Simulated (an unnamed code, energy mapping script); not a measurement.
# CrSe2 in the CdI2 structure: energy mapping under LDA+U (0.7 eV)

Wanted: the magnetic order of CrSe2 in the CdI2 structure, its couplings and an estimate of its ordering temperature, by LDA+U (0.7 eV).

Main program and level: unnamed code; LDA with U = 0.7 eV on Cr d, ortho-atomic projectors; plane waves, U on orthogonalised atomic orbitals unless named otherwise, collinear spin, no spin–orbit coupling.

Most raw output is cut from this account.

## Step 1: The starting structure

The structure is trigonal, space group P-3m1 (No. 164). Conventional cell: a = 3.527 Å, b = 3.527 Å, c = 5.306 Å, α = 90.00°, β = 90.00°, γ = 120.00°. Nearest to Cr lie 6 Se at 2.49 Å. Se has 3 Cr at 2.49 Å nearest. CdI2 prototype, lattice guessed from radii. Farther neighbours and most contacts between anions are not listed.

This cell was built for the study (CdI2 prototype, lattice guessed from radii), not taken from an experiment; the compound need not form in this structure.

The cell was relaxed beforehand in the unnamed code under PBEsol with U = 3.5 eV on Cr d, ortho-atomic projectors, D3(BJ) dispersion, from parallel moments.

The U corrects the self-interaction that lets semilocal functionals spread d and f electrons too far. Its value here is typed, not computed.

## Step 2: Which atoms carry moments

One run in the crystal's own cell, under LDA with U = 2.8 eV on Cr d, ortho-atomic projectors, shows which elements keep a moment. Transition or f elements with 0.3 μB or more enter the spin model; moments induced on other atoms do not.

Input file input.yaml:

```yaml
crystal:
  lattice:
    - [3.527382759, 0.0, 0.0]
    - [-1.76369138, 3.054803079, 0.0]
    - [0.0, 0.0, 5.305672974]
  atoms:
    - { symbol: Cr, position: [0.0, 0.0, 0.0], spin: 3.0 }
    - { symbol: Se, position: [0.333333333, 0.666666667, 0.269304022] }
    - { symbol: Se, position: [0.666666667, 0.333333333, 0.730695978] }
magnetization:
  spin_polarized: true
kpoints:
  mp_grid: { grid: [8, 8, 5] }
hamiltonian:
  xc: lda
  hubbard:
    sites: [{ species: Cr, l: d, u_eff: 2.8 }]
    projectors: ortho-atomic
scf:
  occupations: { method: fermi_dirac, width: 0.05 }
output:
  eigenvalues: true
```

On the command line:

```
$ dft run input.yaml --threads 4 --pin off --max-ram 8192MiB --backend cpu --events-out ev --progress --plain --runs-dir out
```

Elapsed: 2.7 s, on 4 threads of Arm Neoverse V2, shared host; peak memory 0.43 GiB.

Spin moment in the sphere by atom:

```csv
atom,spin moment in the sphere (μB)
Cr1,2.82
Se2,-0.23
Se3,-0.23
```

The run ends ferromagnetic; Cr carries the moments.

## Step 3: A run to fix the orbital filling

A corrected shell can settle in several orbital fillings. One parallel run, with an occupation width a fifth wider than the orders use, therefore is to supply the occupation matrices. All orders start from them.

input.yaml, the sections that differ from step 2:

```yaml
kpoints:
  mp_grid: { grid: [10, 10, 6] }
hamiltonian:
  xc: lda
  hubbard:
    sites: [{ species: Cr, l: d, u_eff: 0.7 }]
    projectors: ortho-atomic
scf:
  occupations: { method: fermi_dirac, width: 0.06 }
# crystal, magnetization, output: as in step 2
```

Elapsed: 5 s, on 4 threads; peak memory 0.5 GiB.

Read from the output:

```yaml
final_state: ferromagnetic
electrons_in_the_corrected_shells: 4.961 e
largest_moment: 2.464 μB
```

## Step 4: Parallel start in cell A (6 atoms)

The parallel order is the zero of energy for this cell and mesh.

Input file input.yaml:

```yaml
crystal:
  lattice:
    - [-3.527382759, 0.0, 0.0]
    - [0.0, 0.0, -5.305672974]
    - [1.0e-09, -6.109606158, 0.0]
  atoms:
    - { symbol: Cr, position: [0.5, 0.0, 0.5], spin: 3.0 }
    - { symbol: Cr, position: [0.0, 0.0, 0.0], spin: 3.0 }
    - { symbol: Se, position: [0.500000001, 0.730695978, 0.166666666] }
    - { symbol: Se, position: [0.0, 0.730695978, 0.666666666] }
    - { symbol: Se, position: [0.0, 0.269304022, 0.333333334] }
    - { symbol: Se, position: [0.499999999, 0.269304022, 0.833333334] }
magnetization:
  spin_polarized: true
kpoints:
  mp_grid: { grid: [9, 6, 5] }
hamiltonian:
  xc: lda
  hubbard:
    sites:
      - { species: Cr, l: d, u_eff: 0.7 }
      - { site: 0, l: d, u_eff: 0.7, starting_ns: [{ spin: up, occupation_matrix: cr1_major }, { spin: down, occupation_matrix: cr1_minor }] }
      - { site: 1, l: d, u_eff: 0.7, starting_ns: [{ spin: up, occupation_matrix: cr1_major }, { spin: down, occupation_matrix: cr1_minor }] }
    projectors: ortho-atomic
    occupation_matrices:
      cr1_major:
        matrix:
          - [0.917, 0.0, 0.0, 0.0, 0.0]
          - [0.0, 0.664, 0.0, 0.0, -0.143]
          - [0.0, 0.0, 0.664, -0.143, 0.0]
          - [0.0, 0.0, -0.143, 0.803, 0.0]
          - [0.0, -0.143, 0.0, 0.0, 0.803]
      cr1_minor:
        matrix:
          - [0.126, 0.0, 0.0, 0.0, 0.0]
          - [0.0, 0.286, 0.0, 0.0, 0.104]
          - [0.0, 0.0, 0.286, 0.104, 0.0]
          - [0.0, 0.0, 0.104, 0.204, 0.0]
          - [0.0, 0.104, 0.0, 0.0, 0.204]
scf:
  occupations: { method: fermi_dirac, width: 0.05 }
output:
  eigenvalues: true
  write_density: true
  write_potential: true
  elf: true
  volumetric_format: npy
```

Wall time 24 s (4 threads); peak memory 1.1 GiB.

Spin moment in the sphere by atom:

```csv
atom,spin moment in the sphere (μB)
Cr1,2.46
Cr2,2.46
Se3,-0.17
Se4,-0.17
Se5,-0.17
Se6,-0.17
```

The run ends ferromagnetic.

Spin density in the bc plane at fractional x = 0.000, with atoms of Cr and Se within 0.2 Å of it.

Values in e/Å³, 17 rows by 15 columns, each cell a mean:
```
2.5 1.2 0.3 0.1 0.0 0.0 0.0 0.0 0.0 0.0 0.0 0.0 0.1 0.5 1.6
0.8 0.4 0.1 0.0 0.0 0.0 0.0 0.0 0.0 0.0 0.0 0.0 0.0 0.1 0.3
0.2 0.1 0.0 0.0 0.0 0.0 0.0 0.0 0.0 0.0 0.0 0.0 0.0 0.0 0.1
0.0 0.0 0.0 0.0 0.0 0.0 0.0 0.0 0.0 0.0 0.0 0.0 0.0 0.0 0.0
0.0 0.0 0.0 0.0 0.0 0.0 0.0 0.0 0.0 0.0 0.0 0.0 0.0 0.0 0.0
0.0 0.0 0.0 0.0 0.0 0.0 0.0 0.0 0.0 0.0 0.0 0.1 0.0 0.0 0.0
0.0 0.0 0.0 0.0 0.0 0.0 0.0 0.0 0.0 0.0 0.0 0.0 0.0 0.0 0.0
0.0 0.0 0.0 0.0 0.0 0.0 0.0 0.0 0.0 0.0 0.0 0.0 0.0 0.0 0.0
0.0 0.0 0.0 0.0 0.0 0.0 0.0 0.0 0.0 0.0 0.0 0.0 0.0 0.0 0.0
0.0 0.0 0.0 0.0 0.0 0.0 0.0 0.0 0.0 0.0 0.0 0.0 0.0 0.0 0.0
0.0 0.0 0.0 0.0 0.0 0.0 0.0 0.0 0.0 0.0 0.0 0.0 0.0 0.0 0.0
0.0 0.0 0.0 0.0 0.1 0.0 0.0 0.0 0.0 0.0 0.0 0.0 0.0 0.0 0.0
0.0 0.0 0.0 0.0 0.0 0.0 0.0 0.0 0.0 0.0 0.0 0.0 0.0 0.0 0.0
0.1 0.0 0.0 0.0 0.0 0.0 0.0 0.0 0.0 0.0 0.0 0.0 0.0 0.0 0.1
0.3 0.1 0.0 0.0 0.0 0.0 0.0 0.0 0.0 0.0 0.0 0.0 0.0 0.1 0.4
1.4 0.5 0.2 0.1 0.0 0.0 0.0 0.0 0.0 0.0 0.0 0.0 0.1 0.4 1.2
3.4 1.6 0.5 0.1 0.0 0.0 0.0 0.0 0.0 0.0 0.0 0.0 0.2 0.9 2.5
```
Columns run along b (5.3 Å), rows up along c (6.1 Å). Atoms in or near the plane, at fractional coordinates: Cr at (0.00, 0.00), Se at (0.73, 0.67), Se at (0.27, 0.33).

ELF in the bc plane at fractional x = 0.000, with atoms of Cr and Se within 0.2 Å of it. It is the smooth field of the valence electrons, not physical close to the nuclei.

Ten even steps from '_' (0.02) to '@' (0.93), each cell a mean:
```
@@##--....__________......==%%
++--......______..--==++--::==
..........____..==**##%%##==::
........______--##%%%%%%%%##==
::__________..++%%%%++==**##**
::__________..++%%%%--..==##**
::........__..==%%%%**==**##++
::::==++++==::::++%%%%####**==
::==**######++::::==******==::
--**####**%%%%++....::::::....
==****--::**%%##--__________..
==****--::**%%##--__________..
--**%%##**%%%%**::__________..
::==##%%%%%%##--______........
--::--******--..____........--
%%++::::--::________......--##
@@%%--....__________......**@@
```
Columns run along b (5.3 Å), rows up along c (6.1 Å). Atoms in or near the plane, at fractional coordinates: Cr at (0.00, 0.00), Se at (0.73, 0.67), Se at (0.27, 0.33).

## Step 5: Compensated +− start in cell A (6 atoms)

This order reverses 4 of the 6 neighbours at 3.53 Å, 0 of the 2 neighbours at 5.31 Å and 4 of the 6 neighbours at 6.11 Å, counted for an average magnetic atom.

input.yaml, as its differences from that of step 4:

```diff
@@ -7,3 +7,3 @@
     - { symbol: Cr, position: [0.5, 0.0, 0.5], spin: 3.0 }
-    - { symbol: Cr, position: [0.0, 0.0, 0.0], spin: 3.0 }
+    - { symbol: Cr, position: [0.0, 0.0, 0.0], spin: -3.0 }
     - { symbol: Se, position: [0.500000001, 0.730695978, 0.166666666] }
@@ -22,3 +22,3 @@
       - { site: 0, l: d, u_eff: 0.7, starting_ns: [{ spin: up, occupation_matrix: cr1_major }, { spin: down, occupation_matrix: cr1_minor }] }
-      - { site: 1, l: d, u_eff: 0.7, starting_ns: [{ spin: up, occupation_matrix: cr1_major }, { spin: down, occupation_matrix: cr1_minor }] }
+      - { site: 1, l: d, u_eff: 0.7, starting_ns: [{ spin: up, occupation_matrix: cr1_minor }, { spin: down, occupation_matrix: cr1_major }] }
     projectors: ortho-atomic
```

Run time: 29 s. Hardware: 4 threads; peak memory 1.1 GiB; 1.9 min of CPU time.

Spin moment in the sphere by atom:

```csv
atom,spin moment in the sphere (μB)
Cr1,2.41
Cr2,-2.41
Se3,0.03
Se4,-0.03
Se5,-0.03
Se6,0.03
```

The run ends antiferromagnetic, 65.66 meV a magnetic atom above the parallel order of its cell (energies taken at zero occupation width, not the printed F).

Spin density in the bc plane at fractional x = 0.000, with atoms of Cr and Se within 0.2 Å of it.

Ten even steps from '0' (-3.4 e/Å³) to '9' (0.0 e/Å³), each cell a mean:
```
268999999999985
789999999999999
999999999999999
999999999999999
999999999999999
999999999999999
999999999999999
999999999999999
999999999999999
999999999999999
999999999999999
999999999999999
999999999999999
999999999999999
999999999999998
589999999999986
058999999999972
```
Columns run along b (5.3 Å), rows up along c (6.1 Å). Atoms in or near the plane, at fractional coordinates: Cr at (0.00, 0.00), Se at (0.73, 0.67), Se at (0.27, 0.33).

ELF in the bc plane at fractional x = 0.000, with atoms of Cr and Se within 0.2 Å of it. It is the smooth field of the valence electrons, not physical close to the nuclei.

Values, 17 rows by 15 columns, each cell a mean:
```
0.88 0.71 0.31 0.14 0.14 0.09 0.04 0.02 0.03 0.08 0.16 0.18 0.18 0.47 0.81
0.56 0.39 0.17 0.17 0.17 0.10 0.05 0.04 0.13 0.31 0.46 0.48 0.32 0.23 0.42
0.17 0.14 0.14 0.17 0.15 0.09 0.06 0.12 0.39 0.65 0.74 0.76 0.68 0.44 0.21
0.18 0.12 0.12 0.12 0.10 0.06 0.07 0.29 0.66 0.79 0.77 0.75 0.77 0.70 0.45
0.25 0.11 0.07 0.06 0.05 0.04 0.11 0.48 0.79 0.80 0.51 0.39 0.60 0.70 0.56
0.26 0.10 0.05 0.04 0.03 0.03 0.13 0.55 0.81 0.77 0.32 0.16 0.45 0.67 0.56
0.24 0.12 0.12 0.14 0.13 0.09 0.11 0.42 0.76 0.80 0.58 0.47 0.63 0.70 0.54
0.21 0.25 0.39 0.48 0.49 0.39 0.23 0.24 0.54 0.75 0.76 0.73 0.73 0.65 0.43
0.25 0.46 0.64 0.71 0.73 0.71 0.56 0.29 0.25 0.47 0.61 0.63 0.59 0.45 0.26
0.34 0.60 0.72 0.67 0.64 0.77 0.78 0.55 0.20 0.14 0.24 0.28 0.26 0.19 0.16
0.41 0.64 0.65 0.37 0.25 0.61 0.82 0.72 0.31 0.06 0.04 0.06 0.06 0.08 0.14
0.41 0.64 0.64 0.34 0.21 0.59 0.82 0.73 0.32 0.06 0.03 0.04 0.05 0.07 0.14
0.35 0.64 0.75 0.68 0.62 0.77 0.80 0.61 0.21 0.06 0.06 0.09 0.10 0.10 0.14
0.19 0.42 0.69 0.79 0.79 0.77 0.67 0.37 0.10 0.06 0.10 0.15 0.15 0.13 0.12
0.32 0.23 0.35 0.58 0.64 0.56 0.37 0.14 0.05 0.07 0.13 0.18 0.16 0.17 0.31
0.76 0.53 0.24 0.23 0.30 0.22 0.10 0.04 0.03 0.06 0.13 0.16 0.15 0.38 0.72
0.93 0.78 0.37 0.14 0.14 0.09 0.04 0.02 0.02 0.05 0.11 0.13 0.19 0.57 0.88
```
Columns run along b (5.3 Å), rows up along c (6.1 Å). Atoms in or near the plane, at fractional coordinates: Cr at (0.00, 0.00), Se at (0.73, 0.67), Se at (0.27, 0.33).

## Step 6: Run 3 (parallel; cell B, 6 atoms)

A new cell needs its own zero of energy.

This run holds the same structure in another cell (b 5.306 → 3.527 Å, c 6.110 → 10.611 Å, γ 90.0 → 120.0°).

Input file input.yaml:

```yaml
crystal:
  lattice:
    - [3.527382759, 0.0, 0.0]
    - [-1.76369138, 3.054803079, 0.0]
    - [0.0, 0.0, 10.611345948]
  atoms:
    - { symbol: Cr, position: [0.0, 0.0, 0.0], spin: 3.0 }
    - { symbol: Cr, position: [0.0, 0.0, 0.5], spin: 3.0 }
    - { symbol: Se, position: [0.333333333, 0.666666667, 0.134652011] }
    - { symbol: Se, position: [0.333333333, 0.666666667, 0.634652011] }
    - { symbol: Se, position: [0.666666667, 0.333333333, 0.365347989] }
    - { symbol: Se, position: [0.666666667, 0.333333333, 0.865347989] }
magnetization:
  spin_polarized: true
kpoints:
  mp_grid: { grid: [10, 10, 3] }
hamiltonian:
  xc: lda
  hubbard:
    sites:
      - { species: Cr, l: d, u_eff: 0.7 }
      - { site: 0, l: d, u_eff: 0.7, starting_ns: [{ spin: up, occupation_matrix: cr1_major }, { spin: down, occupation_matrix: cr1_minor }] }
      - { site: 1, l: d, u_eff: 0.7, starting_ns: [{ spin: up, occupation_matrix: cr1_major }, { spin: down, occupation_matrix: cr1_minor }] }
    projectors: ortho-atomic
    occupation_matrices:
      cr1_major:
        matrix:
          - [0.917, 0.0, 0.0, 0.0, 0.0]
          - [0.0, 0.664, 0.0, 0.0, -0.143]
          - [0.0, 0.0, 0.664, -0.143, 0.0]
          - [0.0, 0.0, -0.143, 0.803, 0.0]
          - [0.0, -0.143, 0.0, 0.0, 0.803]
      cr1_minor:
        matrix:
          - [0.126, 0.0, 0.0, 0.0, 0.0]
          - [0.0, 0.286, 0.0, 0.0, 0.104]
          - [0.0, 0.0, 0.286, 0.104, 0.0]
          - [0.0, 0.0, 0.104, 0.204, 0.0]
          - [0.0, 0.104, 0.0, 0.0, 0.204]
scf:
  occupations: { method: fermi_dirac, width: 0.05 }
output:
  eigenvalues: true
```

Run time: 9.7 s. Hardware: 4 threads; peak memory 0.72 GiB.

The run ends ferromagnetic. For each magnetic atom its energy differs from the parallel run of the first cell by -0.33 meV, an error that one common reference would have brought in.

## Step 7: Order 4: compensated +−, cell B of 6 atoms

This order reverses 0 of the 6 neighbours at 3.53 Å, 2 of the 2 neighbours at 5.31 Å and 0 of the 6 neighbours at 6.11 Å, counted for an average magnetic atom.

input.yaml, as its differences from that of step 6:

```diff
@@ -7,3 +7,3 @@
     - { symbol: Cr, position: [0.0, 0.0, 0.0], spin: 3.0 }
-    - { symbol: Cr, position: [0.0, 0.0, 0.5], spin: 3.0 }
+    - { symbol: Cr, position: [0.0, 0.0, 0.5], spin: -3.0 }
     - { symbol: Se, position: [0.333333333, 0.666666667, 0.134652011] }
@@ -22,3 +22,3 @@
       - { site: 0, l: d, u_eff: 0.7, starting_ns: [{ spin: up, occupation_matrix: cr1_major }, { spin: down, occupation_matrix: cr1_minor }] }
-      - { site: 1, l: d, u_eff: 0.7, starting_ns: [{ spin: up, occupation_matrix: cr1_major }, { spin: down, occupation_matrix: cr1_minor }] }
+      - { site: 1, l: d, u_eff: 0.7, starting_ns: [{ spin: up, occupation_matrix: cr1_minor }, { spin: down, occupation_matrix: cr1_major }] }
     projectors: ortho-atomic
```

It took 5.8 s on 4 threads; peak memory 0.72 GiB; 22 s of CPU time.

The run ends antiferromagnetic, 31.62 meV a magnetic atom above the parallel order of its cell (energies taken at zero occupation width, not the printed F).

## Step 8: Parallel start in cell C (6 atoms)

This run holds the same structure in another cell (b 3.527 → 6.110 Å, c 10.611 → 6.371 Å, α 90.0 → 118.7°, β 90.0 → 106.1°, γ 120.0 → 90.0°).

Input file input.yaml:

```yaml
crystal:
  lattice:
    - [-3.527382759, 0.0, 0.0]
    - [-1.0e-09, 6.109606158, 0.0]
    - [1.76369138, -3.054803079, -5.305672974]
  atoms:
    - { symbol: Cr, position: [0.0, 0.0, 0.0], spin: 3.0 }
    - { symbol: Cr, position: [0.5, 0.5, 0.0], spin: 3.0 }
    - { symbol: Se, position: [0.86534799, 0.198681322, 0.730695978] }
    - { symbol: Se, position: [0.365347989, 0.698681322, 0.730695978] }
    - { symbol: Se, position: [0.13465201, 0.801318678, 0.269304022] }
    - { symbol: Se, position: [0.634652011, 0.301318678, 0.269304022] }
magnetization:
  spin_polarized: true
kpoints:
  mp_grid: { grid: [9, 6, 9] }
hamiltonian:
  xc: lda
  hubbard:
    sites:
      - { species: Cr, l: d, u_eff: 0.7 }
      - { site: 0, l: d, u_eff: 0.7, starting_ns: [{ spin: up, occupation_matrix: cr1_major }, { spin: down, occupation_matrix: cr1_minor }] }
      - { site: 1, l: d, u_eff: 0.7, starting_ns: [{ spin: up, occupation_matrix: cr1_major }, { spin: down, occupation_matrix: cr1_minor }] }
    projectors: ortho-atomic
    occupation_matrices:
      cr1_major:
        matrix:
          - [0.917, 0.0, 0.0, 0.0, 0.0]
          - [0.0, 0.664, 0.0, 0.0, -0.143]
          - [0.0, 0.0, 0.664, -0.143, 0.0]
          - [0.0, 0.0, -0.143, 0.803, 0.0]
          - [0.0, -0.143, 0.0, 0.0, 0.803]
      cr1_minor:
        matrix:
          - [0.126, 0.0, 0.0, 0.0, 0.0]
          - [0.0, 0.286, 0.0, 0.0, 0.104]
          - [0.0, 0.0, 0.286, 0.104, 0.0]
          - [0.0, 0.0, 0.104, 0.204, 0.0]
          - [0.0, 0.104, 0.0, 0.0, 0.204]
scf:
  occupations: { method: fermi_dirac, width: 0.05 }
output:
  eigenvalues: true
```

The job ended after 37 s (4 threads; peak memory 1.6 GiB).

The run ends ferromagnetic. For each magnetic atom its energy differs from the parallel run of the first cell by 1.69 meV, an error that one common reference would have brought in.

## Step 9: Order 6: compensated +−, cell C of 6 atoms

This order reverses 4 of the 6 neighbours at 3.53 Å, 2 of the 2 neighbours at 5.31 Å and 4 of the 6 neighbours at 6.11 Å, counted for an average magnetic atom.

input.yaml, as its differences from that of step 8:

```diff
@@ -7,3 +7,3 @@
     - { symbol: Cr, position: [0.0, 0.0, 0.0], spin: 3.0 }
-    - { symbol: Cr, position: [0.5, 0.5, 0.0], spin: 3.0 }
+    - { symbol: Cr, position: [0.5, 0.5, 0.0], spin: -3.0 }
     - { symbol: Se, position: [0.86534799, 0.198681322, 0.730695978] }
@@ -22,3 +22,3 @@
       - { site: 0, l: d, u_eff: 0.7, starting_ns: [{ spin: up, occupation_matrix: cr1_major }, { spin: down, occupation_matrix: cr1_minor }] }
-      - { site: 1, l: d, u_eff: 0.7, starting_ns: [{ spin: up, occupation_matrix: cr1_major }, { spin: down, occupation_matrix: cr1_minor }] }
+      - { site: 1, l: d, u_eff: 0.7, starting_ns: [{ spin: up, occupation_matrix: cr1_minor }, { spin: down, occupation_matrix: cr1_major }] }
     projectors: ortho-atomic
```

The job ended after 43 s (4 threads; peak memory 1.6 GiB).

The run ends antiferromagnetic, 77.39 meV a magnetic atom above the parallel order of its cell (energies taken at zero occupation width, not the printed F).

## Step 10: Parallel start in cell D (9 atoms)

The parallel order again, as the reference for this cell.

Input file input.yaml:

```yaml
crystal:
  lattice:
    - [0.0, 0.0, -5.305672974]
    - [-1.0e-09, 6.109606158, 0.0]
    - [5.291074139, -3.054803079, 0.0]
  atoms:
    - { symbol: Cr, position: [0.0, 0.0, 0.0], spin: 3.0 }
    - { symbol: Cr, position: [0.0, 0.333333333, 0.666666667], spin: 3.0 }
    - { symbol: Cr, position: [0.0, 0.666666667, 0.333333333], spin: 3.0 }
    - { symbol: Se, position: [0.730695978, 0.333333333, 0.0] }
    - { symbol: Se, position: [0.730695978, 0.666666667, 0.666666666] }
    - { symbol: Se, position: [0.730695978, 0.0, 0.333333333] }
    - { symbol: Se, position: [0.269304022, 0.333333333, 0.333333334] }
    - { symbol: Se, position: [0.269304022, 0.666666667, 0.0] }
    - { symbol: Se, position: [0.269304022, 0.0, 0.666666667] }
magnetization:
  spin_polarized: true
kpoints:
  mp_grid: { grid: [6, 6, 6] }
hamiltonian:
  xc: lda
  hubbard:
    sites:
      - { species: Cr, l: d, u_eff: 0.7 }
      - { site: 0, l: d, u_eff: 0.7, starting_ns: [{ spin: up, occupation_matrix: cr1_major }, { spin: down, occupation_matrix: cr1_minor }] }
      - { site: 1, l: d, u_eff: 0.7, starting_ns: [{ spin: up, occupation_matrix: cr1_major }, { spin: down, occupation_matrix: cr1_minor }] }
      - { site: 2, l: d, u_eff: 0.7, starting_ns: [{ spin: up, occupation_matrix: cr1_major }, { spin: down, occupation_matrix: cr1_minor }] }
    projectors: ortho-atomic
    occupation_matrices:
      cr1_major:
        matrix:
          - [0.917, 0.0, 0.0, 0.0, 0.0]
          - [0.0, 0.664, 0.0, 0.0, -0.143]
          - [0.0, 0.0, 0.664, -0.143, 0.0]
          - [0.0, 0.0, -0.143, 0.803, 0.0]
          - [0.0, -0.143, 0.0, 0.0, 0.803]
      cr1_minor:
        matrix:
          - [0.126, 0.0, 0.0, 0.0, 0.0]
          - [0.0, 0.286, 0.0, 0.0, 0.104]
          - [0.0, 0.0, 0.286, 0.104, 0.0]
          - [0.0, 0.0, 0.104, 0.204, 0.0]
          - [0.0, 0.104, 0.0, 0.0, 0.204]
scf:
  occupations: { method: fermi_dirac, width: 0.05 }
output:
  eigenvalues: true
```

Run time: 25 s. Hardware: 4 threads; peak memory 1.2 GiB; 93 s of CPU time.

The run ends ferromagnetic. For each magnetic atom its energy differs from the parallel run of the first cell by 2.21 meV, an error that one common reference would have brought in.

(Continued in part 2 of 2.)

[Logs and program files are shortened in this print: banners, set-up blocks, solver, clock and traceback lines can be left out without a mark of their own.]

[Logs are printed without paths, hosts, clocks, repeated set-up lines and the standing remarks that a program may print on its own settings, such as how far it seeks lower states.]

[Hosts, paths, dates, database ids (printed as entryN), source tags and the programs' standing remarks are cut or masked in the printed files.]

[Where a cell is said to come from a database of computed structures, the database is the Materials Project.]
